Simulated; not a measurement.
**What do other settings change for AlP(100) slab, H on both faces (108 atoms)?**

The cell holds 108 atoms: 36 Al, 36 P and 36 H. Its edges and angles: a = 11.589 Å, b = 11.589 Å, c = 21.292 Å, α = 90.0°, β = 90.0°, γ = 90.0°. It derives from AlP (zinc-blende). Zinc-blende AlP (a = 5.463 Å), (100) slab of 8 atomic planes, 3 x 3 surface cells, H on the broken bonds of both faces, 10 Å of vacuum; displaced by a Gaussian of 0.02 Å. Regions: slab, 72 atoms (36 Al and 36 P); hydrogen, 36 atoms (36 H). Vacuum lies along c.

Geometry: as built.

Reference run: Kohn-Sham DFT, PBE, PAW (set soft_2), plane waves, cutoff 420 eV, Γ point, gaussian smearing of 0.05 eV.

- r.m.s. force component: 0.4463 eV/Å
- spacing of highest filled and lowest empty level: 0.018 eV
- SCF cycles: 30
- time: 23 s on 4 threads of Intel Xeon 6975P-C (Granite Rapids), shared host

Q: Estimate how much each variant changes the results, and its time and memory.
- cutoff 300 eV
- spin polarised
- isolated slab (cell lengthened by the program)
- k-mesh 2×2×1
- dispersion D3(BJ)
- support functions high
- cutoff 600 eV

Each row is set against the plane-wave reference (Kohn-Sham DFT, PBE, PAW (set soft_2), plane waves; r.m.s. force component 0.446 eV/Å). Energies are set beside the reference only for runs with its functional, potentials and electron count. Times are for 4 threads of Intel Xeon 6975P-C (Granite Rapids), shared host. The reference's time includes ELF and grids, which some other runs skip.

| run | Δ force, r.m.s. (meV/Å) | share of r.m.s. force (%) | Δ energy (meV/atom) | cycles | time | host memory (GiB) |
| --- | --- | --- | --- | --- | --- | --- |
| reference | - | - | - | 30 | 23 s | 2.7 |
| cutoff 300 eV | 17.8 | 4.00 | 31.2 | 29 | 15 s | 1.8 |
| spin polarised | 30.5 | 6.83 | -3.03 | 44 | 58 s | 4.4 |
| isolated slab (cell lengthened by the program) | 33.3 | 7.46 | 3.24 | 27 | 54 s | 5.4 |
| k-mesh 2×2×1 | 86.3 | 19.3 | -38.3 | 16 | 71 s | 5.7 |
| dispersion D3(BJ) | 27.4 | 6.13 | - | 30 | 23 s | 2.7 |
| support functions high | 1.35 | 0.301 | -1.21 | 62 | 11 min | 7.3 |
| cutoff 600 eV | 1.07 | 0.24 | -0.972 | 30 | 38 s | 4.3 |

Among the changes of functional, dispersion, potentials or spin set against this reference, spin polarised moves the forces most, by 30 meV/Å r.m.s. (6.8 %). Among numerical settings the force difference runs from 1.1 meV/Å (cutoff 600 eV) to 86 meV/Å (k-mesh 2×2×1). The tighter setting k-mesh 2×2×1 moves forces by 19 %, so the reference isn't converged in that respect. At 108 atoms the run with support functions high takes roughly 28 times the time of plane waves (whose run also made extra analyses, so the like-for-like ratio is larger), in 62 SCF cycles against 30. Differences between support functions and plane waves include what basis error the plane-wave run still has. The slab bears a dipole and has periodic images along its normal, so a spurious field crosses the vacuum.

[Hosts, paths, dates, database ids (printed as entryN), source tags and the programs' standing remarks are cut or masked in the printed files.]
